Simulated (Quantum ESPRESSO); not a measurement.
# Band extrema and thermoelectric coefficients of GeCl2 (invented, CdI2 type), part 5 of 7

Wanted: the gap, valleys, effective masses and constant-relaxation-time transport of GeCl2 (invented, CdI2 type).

Quantum ESPRESSO 7.5; DFT PBEsol, scalar-relativistic, plane waves, GBRV ultrasoft pseudopotentials.

So far, gap on the ground-state mesh (eV): step 2 (a first look on a coarse mesh) 2.37; step 3 (relaxing the structure) 2.34. The relaxed cell has a = 3.851, c = 6.237 Å (conventional setting).

## Step 6: Bands along a path

The levels are followed along a path through the zone.

A path through the symmetry points, for the eye.

Input file bands.in:

```
&CONTROL
  verbosity = 'high'
  calculation = 'bands'
  prefix      = 'x'
  outdir      = './tmp'
  pseudo_dir  = './pseudo'
/
&SYSTEM
  nbnd = 23
  ibrav       = 0
  nat         = 3
  ntyp        = 2
  ecutwfc     = 45.0
  ecutrho     = 270.0
  occupations = 'fixed'
/
&ELECTRONS
  diago_full_acc = .true.
  diago_thr_init = 1.0d-9
  conv_thr         = 1.0d-12
  mixing_beta      = 0.7
  electron_maxstep = 100
/
ATOMIC_SPECIES
 Ge     72.6300  Ge.upf
 Cl     35.4500  Cl.upf
CELL_PARAMETERS angstrom
     3.851353676    0.000000000    0.000000000
    -1.925676838    3.335370122    0.000000000
     0.000000000    0.000000000    6.236632778
ATOMIC_POSITIONS crystal
 Ge     0.000000000   0.000000000   0.000000000
 Cl     0.333333333   0.666666667   0.235286238
 Cl     0.666666667   0.333333333   0.764713762
K_POINTS crystal
 75
   0.000000000  0.000000000  0.000000000 1
   0.062500000  0.000000000  0.000000000 1
   0.125000000  0.000000000  0.000000000 1
   0.187500000  0.000000000  0.000000000 1
   0.250000000  0.000000000  0.000000000 1
   0.312500000  0.000000000  0.000000000 1
   0.375000000  0.000000000  0.000000000 1
   0.437500000  0.000000000  0.000000000 1
      [... 67 more points cut here ...]
```

The run is started by

```bash
> OMP_NUM_THREADS=1 mpirun -n 4 pw.x -nk 4 -in bands.in > bands.out
```

Log:

```text
[banner, memory and clock lines left out]
Program PWSCF v.7.5

     Atomic positions and unit cell read from directory:
     ./tmp/x.save/

     Message from routine setup:
     using ibrav=0 with symmetry is DISCOURAGED, use correct ibrav instead

     G-vector sticks info

     bravais-lattice index     =            0
     lattice parameter (alat)  =       7.2780  a.u.
     unit-cell volume          =     540.6351 (a.u.)^3
     number of atoms/cell      =            3
     number of atomic types    =            2
     number of electrons       =        28.00
     number of Kohn-Sham states=           23
     kinetic-energy cutoff     =      45.0000  Ry
     charge density cutoff     =     270.0000  Ry
     Exchange-correlation= SLA  PW   PSX  PSC
                           (   1   4  10   8   0   0   0)

     celldm(1)=   7.278004  celldm(2)=   0.000000  celldm(3)=   0.000000
     celldm(4)=   0.000000  celldm(5)=   0.000000  celldm(6)=   0.000000

     crystal axes: (cart. coord. in units of alat)
               a(1) = (   1.000000   0.000000   0.000000 )
               a(2) = (  -0.500000   0.866025   0.000000 )
               a(3) = (   0.000000   0.000000   1.619335 )

     reciprocal axes: (cart. coord. in units 2 pi/alat)
               b(1) = (  1.000000  0.577350 -0.000000 )
               b(2) = (  0.000000  1.154701  0.000000 )
               b(3) = (  0.000000 -0.000000  0.617537 )

     PseudoPot. # 1 for Ge read from file:
     ./pseudo/Ge.upf
     Pseudo is Ultrasoft + core correction, Zval = 14.0
     Using radial grid of  873 points,  6 beta functions with:
                l(1) =   0
                l(2) =   0
                l(3) =   1
                l(4) =   1
                l(5) =   2
                l(6) =   2
     Q(r) pseudized with  8 coefficients,  rinner =    1.400   1.400   1.400
                                                       1.400   1.400

     PseudoPot. # 2 for Cl read from file:
     ./pseudo/Cl.upf
     Pseudo is Ultrasoft + core correction, Zval =  7.0
     Using radial grid of  909 points,  6 beta functions with:
                l(1) =   0
                l(2) =   0
                l(3) =   1
                l(4) =   1
                l(5) =   2
                l(6) =   2
     Q(r) pseudized with  8 coefficients,  rinner =    1.300   1.300   1.300
                                                       1.300   1.300

     atomic species   valence    mass     pseudopotential
     Ge               14.00    72.63000     Ge( 1.00)
     Cl                7.00    35.45000     Cl( 1.00)

     12 Sym. Ops., with inversion, found

   Cartesian axes

     site n.     atom                  positions (alat units)
         1        Ge     tau(   1) = (   0.0000000   0.0000000   0.0000000  )
         2        Cl     tau(   2) = (  -0.0000000   0.5773503   0.3810073  )
         3        Cl     tau(   3) = (   0.5000000   0.2886751   1.2383280  )

   Crystallographic axes

     site n.     atom                  positions (cryst. coord.)
         1        Ge     tau(   1) = (  0.0000000  0.0000000  0.0000000  )
         2        Cl     tau(   2) = (  0.3333333  0.6666667  0.2352862  )
         3        Cl     tau(   3) = (  0.6666667  0.3333333  0.7647138  )

     number of k points=    75
                       cart. coord. in units 2pi/alat
        k(    1) = (   0.0000000   0.0000000   0.0000000), wk =   0.0266667
        k(    2) = (   0.0625000   0.0360844   0.0000000), wk =   0.0266667
        k(    3) = (   0.1250000   0.0721688   0.0000000), wk =   0.0266667
        k(    4) = (   0.1875000   0.1082532   0.0000000), wk =   0.0266667
        k(    5) = (   0.2500000   0.1443376   0.0000000), wk =   0.0266667
        k(    6) = (   0.3125000   0.1804220   0.0000000), wk =   0.0266667
        [...]

                       cryst. coord.
        k(    1) = (   0.0000000   0.0000000   0.0000000), wk =   0.0266667
        k(    2) = (   0.0625000   0.0000000   0.0000000), wk =   0.0266667
        k(    3) = (   0.1250000   0.0000000   0.0000000), wk =   0.0266667
        k(    4) = (   0.1875000   0.0000000   0.0000000), wk =   0.0266667
        k(    5) = (   0.2500000   0.0000000   0.0000000), wk =   0.0266667
        k(    6) = (   0.3125000   0.0000000   0.0000000), wk =   0.0266667
        [...]

     Dense  grid:    40411 G-vectors     FFT dimensions: (  40,  40,  64)

     Smooth grid:    21951 G-vectors     FFT dimensions: (  32,  32,  54)

     Dynamical RAM for                 wfc:       0.97 MB

     Dynamical RAM for     wfc (w. buffer):       0.97 MB

     Dynamical RAM for           str. fact:       1.23 MB

     Dynamical RAM for           local pot:       0.00 MB

     Dynamical RAM for          nlocal pot:       2.27 MB

     Dynamical RAM for                qrad:       2.64 MB

     Dynamical RAM for          rho,v,vnew:       4.19 MB

     Dynamical RAM for           G-vectors:       2.48 MB

     Dynamical RAM for          h,s,v(r/c):       0.10 MB

     Dynamical RAM for          <psi|beta>:       0.02 MB

     Dynamical RAM for                 psi:       1.93 MB

     Dynamical RAM for                hpsi:       1.93 MB

     Dynamical RAM for                spsi:       1.93 MB

     Dynamical RAM for      wfcinit/wfcrot:       1.95 MB

     Dynamical RAM for           addusdens:      29.44 MB

     The potential is recalculated from file :
     ./tmp/x.save/charge-density

     negative rho (up, down):  2.997E-02 0.000E+00
     Starting wfcs are   17 randomized atomic wfcs +    6 random wfcs

     Band Structure Calculation
     Davidson diagonalization with overlap

     Computing kpt #:     1  of    19 on this pool

     Computing kpt #:     2  of    19 on this pool

     Computing kpt #:     3  of    19 on this pool

     Computing kpt #:     4  of    19 on this pool

     Computing kpt #:     5  of    19 on this pool

     Computing kpt #:     6  of    19 on this pool

     Computing kpt #:     7  of    19 on this pool

     Computing kpt #:     8  of    19 on this pool

     Computing kpt #:     9  of    19 on this pool

     Computing kpt #:    10  of    19 on this pool

     Computing kpt #:    11  of    19 on this pool

     Computing kpt #:    12  of    19 on this pool

     Computing kpt #:    13  of    19 on this pool

     Computing kpt #:    14  of    19 on this pool

     Computing kpt #:    15  of    19 on this pool

     Computing kpt #:    16  of    19 on this pool

     Computing kpt #:    17  of    19 on this pool

     Computing kpt #:    18  of    19 on this pool

     Computing kpt #:    19  of    19 on this pool

     ethr =  1.00E-09,  avg # of iterations = 39.1

     End of band structure calculation

          k = 0.0000 0.0000 0.0000 (  2767 PWs)   bands (ev):

   -21.0884 -21.0884 -21.0874 -21.0821 -21.0821 -12.1838 -11.3783  -3.8820
     0.7950   0.7950   0.8369   0.8369   1.1898   1.7660   5.3290   6.7864
     6.7864  10.4248  12.1893  12.3144  12.3144  13.7320  14.0482

          k = 0.0625 0.0361 0.0000 (  2769 PWs)   bands (ev):

   -21.0887 -21.0882 -21.0873 -21.0822 -21.0820 -12.1627 -11.3696  -3.8927
     0.4910   0.6561   0.7859   0.9309   1.1858   1.9831   5.4616   6.6984
     6.8281  10.5709  11.9637  12.2102  12.3820  13.4485  14.0082

          k = 0.1250 0.0722 0.0000 (  2761 PWs)   bands (ev):

   -21.0896 -21.0879 -21.0867 -21.0823 -21.0816 -12.1010 -11.3450  -3.9297
     0.0173   0.4674   0.5424   0.9944   1.1693   2.3280   5.7673   6.5626
     6.9398  10.8714  11.3610  12.2050  12.5760  13.2129  14.0005

          k = 0.1875 0.1083 0.0000 (  2749 PWs)   bands (ev):

   -21.0911 -21.0874 -21.0860 -21.0824 -21.0808 -12.0037 -11.3097  -4.0050
    -0.4392   0.2404   0.2664   1.0148   1.1350   2.5556   5.9729   6.6919
     7.0879  10.6986  11.2235  12.0831  12.8790  13.3694  14.1674

     [... levels at further points cut ...]
          k = 0.3333 0.5774 0.0000 (  2778 PWs)   bands (ev):

   -21.0923 -21.0923 -21.0824 -21.0799 -21.0799 -11.2856 -11.2856  -4.6610
    -1.0678  -1.0678  -0.6155   0.5696   0.5696   2.5990   7.5791   7.5791
     7.8707  10.6462  11.4484  11.4484  14.0359  14.0359  15.8541

     XML data file, pseudopotentials, collected wavefunctions
```

Elapsed: 16 s, on 4 MPI ranks of Arm Neoverse V1, shared host; peak memory 0.09 GiB; 63 s of CPU time.

Electronic bands along the path, in eV, zero at the Fermi or highest occupied level of the dense run; v1 is the highest filled band, c1 the lowest empty one:

| point | v4 | v3 | v2 | v1 | c1 | c2 | c3 | c4 |
| --- | --- | --- | --- | --- | --- | --- | --- | --- |
| Γ | -2.01 | -2.01 | -1.66 | -1.08 | 2.48 | 3.94 | 3.94 | 7.58 |
| halfway | -2.77 | -1.84 | -1.77 | -0.24 | 3.19 | 4.25 | 4.39 | 7.38 |
| M | -3.11 | -2.09 | -1.93 | -0.62 | 3.36 | 4.62 | 5.24 | 6.46 |
| halfway | -3.16 | -2.25 | -2.11 | -0.36 | 4.02 | 4.66 | 5.16 | 6.96 |
| K | -3.46 | -2.27 | -2.27 | -0.25 | 4.73 | 4.73 | 5.03 | 7.80 |
| halfway | -2.42 | -2.31 | -1.74 | -0.16 | 3.82 | 3.86 | 4.61 | 7.61 |
| Γ | -2.01 | -2.01 | -1.66 | -1.08 | 2.48 | 3.94 | 3.94 | 7.58 |
| halfway | -2.08 | -1.98 | -1.98 | -0.65 | 2.42 | 3.90 | 3.90 | 7.90 |
| A | -2.09 | -1.96 | -1.96 | -0.38 | 2.34 | 3.87 | 3.87 | 8.50 |
| halfway | -2.56 | -2.21 | -1.93 | -0.30 | 3.35 | 4.43 | 4.46 | 7.40 |
| L | -2.76 | -2.05 | -2.03 | -0.73 | 3.53 | 4.79 | 4.80 | 6.90 |
| halfway | -3.14 | -2.01 | -1.89 | -0.30 | 3.96 | 4.47 | 4.84 | 7.58 |
| H | -3.62 | -1.90 | -1.90 | 0.00 | 4.26 | 4.26 | 4.95 | 8.88 |
| halfway | -2.56 | -2.10 | -2.03 | -0.19 | 3.68 | 4.25 | 4.62 | 7.57 |
| A | -2.09 | -1.96 | -1.96 | -0.38 | 2.34 | 3.87 | 3.87 | 8.50 |
| jump to L | -2.76 | -2.05 | -2.03 | -0.73 | 3.53 | 4.79 | 4.80 | 6.90 |
| halfway | -2.96 | -2.01 | -1.99 | -0.70 | 3.45 | 4.71 | 5.00 | 6.69 |
| M | -3.11 | -2.09 | -1.93 | -0.62 | 3.36 | 4.62 | 5.24 | 6.46 |
| jump to H | -3.62 | -1.90 | -1.90 | 0.00 | 4.26 | 4.26 | 4.95 | 8.88 |
| halfway | -3.54 | -2.08 | -2.08 | -0.12 | 4.49 | 4.49 | 4.99 | 8.14 |
| K | -3.46 | -2.27 | -2.27 | -0.25 | 4.73 | 4.73 | 5.03 | 7.80 |

The electronic bands as a text plot (rows in eV, shown from -4.6 to 6.5 only):

```
    6.2 |       +                                           +
    5.8 |
    5.3 |      +++++                                       ++
    4.9 |    ++ +++++++++              ++++++++++++      ++++++++
    4.4 |  +++++   ++  + +++         +++    ++++++++++       +++
    3.9 |+++      +     +++ ++++++++++      ++   ++  ++++
    3.5 |    +++++         ++         ++++++       +++   ++++
    3.0 | +++               +       ++                +
    2.6 |+                   +++++++                   ++
    2.1 |
    1.6 |
    1.2 |
    0.7 |
    0.3 |
   -0.2 |  ***     *********      *****      ************    ****
   -0.7 |**   *****         **  **     ******            ****
   -1.1 |                     **
   -1.6 |****            ******
   -2.0 |************ ***  *************************************
   -2.5 |***       ******** **    ******           ******       *
   -2.9 | * *******    *    *        * ******    **  **  ****
   -3.4 |  *    *******  ***          *     ***** ****      *****
   -3.9 |   **     ******              *     ** *****         ***
   -4.3 |     ******                    **********       *****
         Γ      M    K        Γ   A       L    H       A|L M|H  K
```

On this path the gap is indirect, 2.34 eV, with the valence top at H and the conduction bottom at A. The least direct gap is 2.72 eV.

## Step 7: Locating the extrema

An extremum need not lie on a mesh point. Small steps around each candidate give slope and curvature, and a Newton step moves towards the true extremum.

bands.in: that of step 6 with these lines changed.

```diff
@@ -35,11 +35,21 @@
 K_POINTS crystal
- 75
-   0.000000000  0.000000000  0.000000000 1
-   0.062500000  0.000000000  0.000000000 1
-   0.125000000  0.000000000  0.000000000 1
-   0.187500000  0.000000000  0.000000000 1
-   0.250000000  0.000000000  0.000000000 1
-   0.312500000  0.000000000  0.000000000 1
-   0.375000000  0.000000000  0.000000000 1
-   0.437500000  0.000000000  0.000000000 1
-      [... 67 more points cut here ...]
+ 19
+   0.166666667  0.166666667  0.000000000 1
+   0.198741682  0.150629159  0.000000000 1
+   0.166666667  0.194444444  0.000000000 1
+   0.166666667  0.166666667  0.051940202 1
+   0.189347127  0.174968291  0.000000000 1
+   0.189347127  0.135684581  0.000000000 1
+   0.189347127  0.155326436  0.036727269 1
+   0.189347127  0.155326436 -0.036727269 1
+   0.166666667  0.186308522  0.036727269 1
+   0.166666667  0.186308522 -0.036727269 1
+   0.134591652  0.182704174  0.000000000 1
+   0.166666667  0.138888889  0.000000000 1
+   0.166666667  0.166666667 -0.051940202 1
+   0.143986206  0.158365042  0.000000000 1
+   0.143986206  0.197648752  0.000000000 1
+   0.143986206  0.178006897 -0.036727269 1
+   0.143986206  0.178006897  0.036727269 1
+   0.166666667  0.147024812 -0.036727269 1
+   0.166666667  0.147024812  0.036727269 1
```

Log:

```text
[banner, memory and clock lines left out]
Program PWSCF v.7.5

     Atomic positions and unit cell read from directory:
     ./tmp/x.save/

     Message from routine setup:
     using ibrav=0 with symmetry is DISCOURAGED, use correct ibrav instead

     G-vector sticks info

     bravais-lattice index     =            0
     lattice parameter (alat)  =       7.2780  a.u.
     unit-cell volume          =     540.6351 (a.u.)^3
     number of atoms/cell      =            3
     number of atomic types    =            2
     number of electrons       =        28.00
     number of Kohn-Sham states=           23
     kinetic-energy cutoff     =      45.0000  Ry
     charge density cutoff     =     270.0000  Ry
     Exchange-correlation= SLA  PW   PSX  PSC
                           (   1   4  10   8   0   0   0)

     celldm(1)=   7.278004  celldm(2)=   0.000000  celldm(3)=   0.000000
     celldm(4)=   0.000000  celldm(5)=   0.000000  celldm(6)=   0.000000

     crystal axes: (cart. coord. in units of alat)
               a(1) = (   1.000000   0.000000   0.000000 )
               a(2) = (  -0.500000   0.866025   0.000000 )
               a(3) = (   0.000000   0.000000   1.619335 )

     reciprocal axes: (cart. coord. in units 2 pi/alat)
               b(1) = (  1.000000  0.577350 -0.000000 )
               b(2) = (  0.000000  1.154701  0.000000 )
               b(3) = (  0.000000 -0.000000  0.617537 )

     PseudoPot. # 1 for Ge read from file:
     ./pseudo/Ge.upf
     Pseudo is Ultrasoft + core correction, Zval = 14.0
     Using radial grid of  873 points,  6 beta functions with:
                l(1) =   0
                l(2) =   0
                l(3) =   1
                l(4) =   1
                l(5) =   2
                l(6) =   2
     Q(r) pseudized with  8 coefficients,  rinner =    1.400   1.400   1.400
                                                       1.400   1.400

     PseudoPot. # 2 for Cl read from file:
     ./pseudo/Cl.upf
     Pseudo is Ultrasoft + core correction, Zval =  7.0
     Using radial grid of  909 points,  6 beta functions with:
                l(1) =   0
                l(2) =   0
                l(3) =   1
                l(4) =   1
                l(5) =   2
                l(6) =   2
     Q(r) pseudized with  8 coefficients,  rinner =    1.300   1.300   1.300
                                                       1.300   1.300

     atomic species   valence    mass     pseudopotential
     Ge               14.00    72.63000     Ge( 1.00)
     Cl                7.00    35.45000     Cl( 1.00)

     12 Sym. Ops., with inversion, found

   Cartesian axes

     site n.     atom                  positions (alat units)
         1        Ge     tau(   1) = (   0.0000000   0.0000000   0.0000000  )
         2        Cl     tau(   2) = (  -0.0000000   0.5773503   0.3810073  )
         3        Cl     tau(   3) = (   0.5000000   0.2886751   1.2383280  )

   Crystallographic axes

     site n.     atom                  positions (cryst. coord.)
         1        Ge     tau(   1) = (  0.0000000  0.0000000  0.0000000  )
         2        Cl     tau(   2) = (  0.3333333  0.6666667  0.2352862  )
         3        Cl     tau(   3) = (  0.6666667  0.3333333  0.7647138  )

     number of k points=    19
                       cart. coord. in units 2pi/alat
        k(    1) = (   0.1666667   0.2886751   0.0000000), wk =   0.1052632
        k(    2) = (   0.1987417   0.2886751   0.0000000), wk =   0.1052632
        k(    3) = (   0.1666667   0.3207501   0.0000000), wk =   0.1052632
        k(    4) = (   0.1666667   0.2886751   0.0320750), wk =   0.1052632
        k(    5) = (   0.1893471   0.3113556   0.0000000), wk =   0.1052632
        k(    6) = (   0.1893471   0.2659947   0.0000000), wk =   0.1052632
        [...]

                       cryst. coord.
        k(    1) = (   0.1666667   0.1666667   0.0000000), wk =   0.1052632
        k(    2) = (   0.1987417   0.1506292   0.0000000), wk =   0.1052632
        k(    3) = (   0.1666667   0.1944444   0.0000000), wk =   0.1052632
        k(    4) = (   0.1666667   0.1666667   0.0519402), wk =   0.1052632
        k(    5) = (   0.1893471   0.1749683   0.0000000), wk =   0.1052632
        k(    6) = (   0.1893471   0.1356846   0.0000000), wk =   0.1052632
        [...]

     Dense  grid:    40411 G-vectors     FFT dimensions: (  40,  40,  64)

     Smooth grid:    21951 G-vectors     FFT dimensions: (  32,  32,  54)

     Dynamical RAM for                 wfc:       0.97 MB

     Dynamical RAM for     wfc (w. buffer):       0.97 MB

     Dynamical RAM for           str. fact:       1.23 MB

     Dynamical RAM for           local pot:       0.00 MB

     Dynamical RAM for          nlocal pot:       2.27 MB

     Dynamical RAM for                qrad:       2.64 MB

     Dynamical RAM for          rho,v,vnew:       4.19 MB

     Dynamical RAM for           G-vectors:       2.48 MB

     Dynamical RAM for          h,s,v(r/c):       0.10 MB

     Dynamical RAM for          <psi|beta>:       0.02 MB

     Dynamical RAM for                 psi:       1.93 MB

     Dynamical RAM for                hpsi:       1.93 MB

     Dynamical RAM for                spsi:       1.93 MB

     Dynamical RAM for      wfcinit/wfcrot:       1.95 MB

     Dynamical RAM for           addusdens:      29.44 MB

     The potential is recalculated from file :
     ./tmp/x.save/charge-density

     negative rho (up, down):  2.997E-02 0.000E+00
     Starting wfcs are   17 randomized atomic wfcs +    6 random wfcs

     Band Structure Calculation
     Davidson diagonalization with overlap

     Computing kpt #:     1  of     5 on this pool

     Computing kpt #:     2  of     5 on this pool

     Computing kpt #:     3  of     5 on this pool

     Computing kpt #:     4  of     5 on this pool

     Computing kpt #:     5  of     5 on this pool

     ethr =  1.00E-09,  avg # of iterations = 33.4

     End of band structure calculation

          k = 0.1667 0.2887 0.0000 (  2758 PWs)   bands (ev):

   -21.0930 -21.0880 -21.0848 -21.0827 -21.0790 -11.7935 -11.2485  -4.2128
    -0.7497  -0.6857   0.4241   0.5384   1.1014   2.6847   6.6667   6.7025
     7.4564  10.4531  10.8353  11.9423  13.5190  14.1742  14.8338

          k = 0.1987 0.2887 0.0000 (  2749 PWs)   bands (ev):

   -21.0933 -21.0880 -21.0846 -21.0826 -21.0788 -11.7599 -11.2412  -4.2506
    -0.8653  -0.6647   0.3171   0.5621   1.0846   2.6735   6.6052   6.8834
     7.4950  10.3588  10.8664  11.9574  13.6251  14.2751  15.0639

          k = 0.1667 0.3208 0.0000 (  2743 PWs)   bands (ev):

   -21.0934 -21.0881 -21.0845 -21.0826 -21.0786 -11.7380 -11.2367  -4.2743
    -0.8774  -0.7207   0.3138   0.5060   1.0749   2.6758   6.7047   6.8688
     7.5193  10.3953  10.7839  11.9587  13.6927  14.3215  15.2349

          k = 0.1667 0.2887 0.0321 (  2750 PWs)   bands (ev):

   -21.0930 -21.0880 -21.0847 -21.0827 -21.0790 -11.7922 -11.2501  -4.2125
    -0.7658  -0.6645   0.4167   0.5414   1.0995   2.6838   6.6556   6.7176
     7.4586  10.4438  10.8595  11.9417  13.4258  14.2553  14.8386

     [... levels at further points cut ...]
          k = 0.1667 0.2660 0.0227 (  2746 PWs)   bands (ev):

   -21.0927 -21.0879 -21.0849 -21.0827 -21.0793 -11.8306 -11.2585  -4.1713
    -0.7131  -0.5886   0.4541   0.6048   1.1151   2.6852   6.5360   6.6912
     7.4078  10.4577  10.9375  11.9445  13.3564  14.1364  14.5599

     XML data file, pseudopotentials, collected wavefunctions
```

It took 4.6 s on 4 MPI ranks; peak memory 0.09 GiB.

(Part 5 of 7 ends here.)

[Launcher and loader lines and one remark on files are left out of these logs.]

[Logs are printed without paths, hosts, clocks, repeated set-up lines and the standing remarks that a program may print on its own settings, such as how far it seeks lower states.]

[Hosts, paths, dates, database ids (printed as entryN), source tags and the programs' standing remarks are cut or masked in the printed files.]
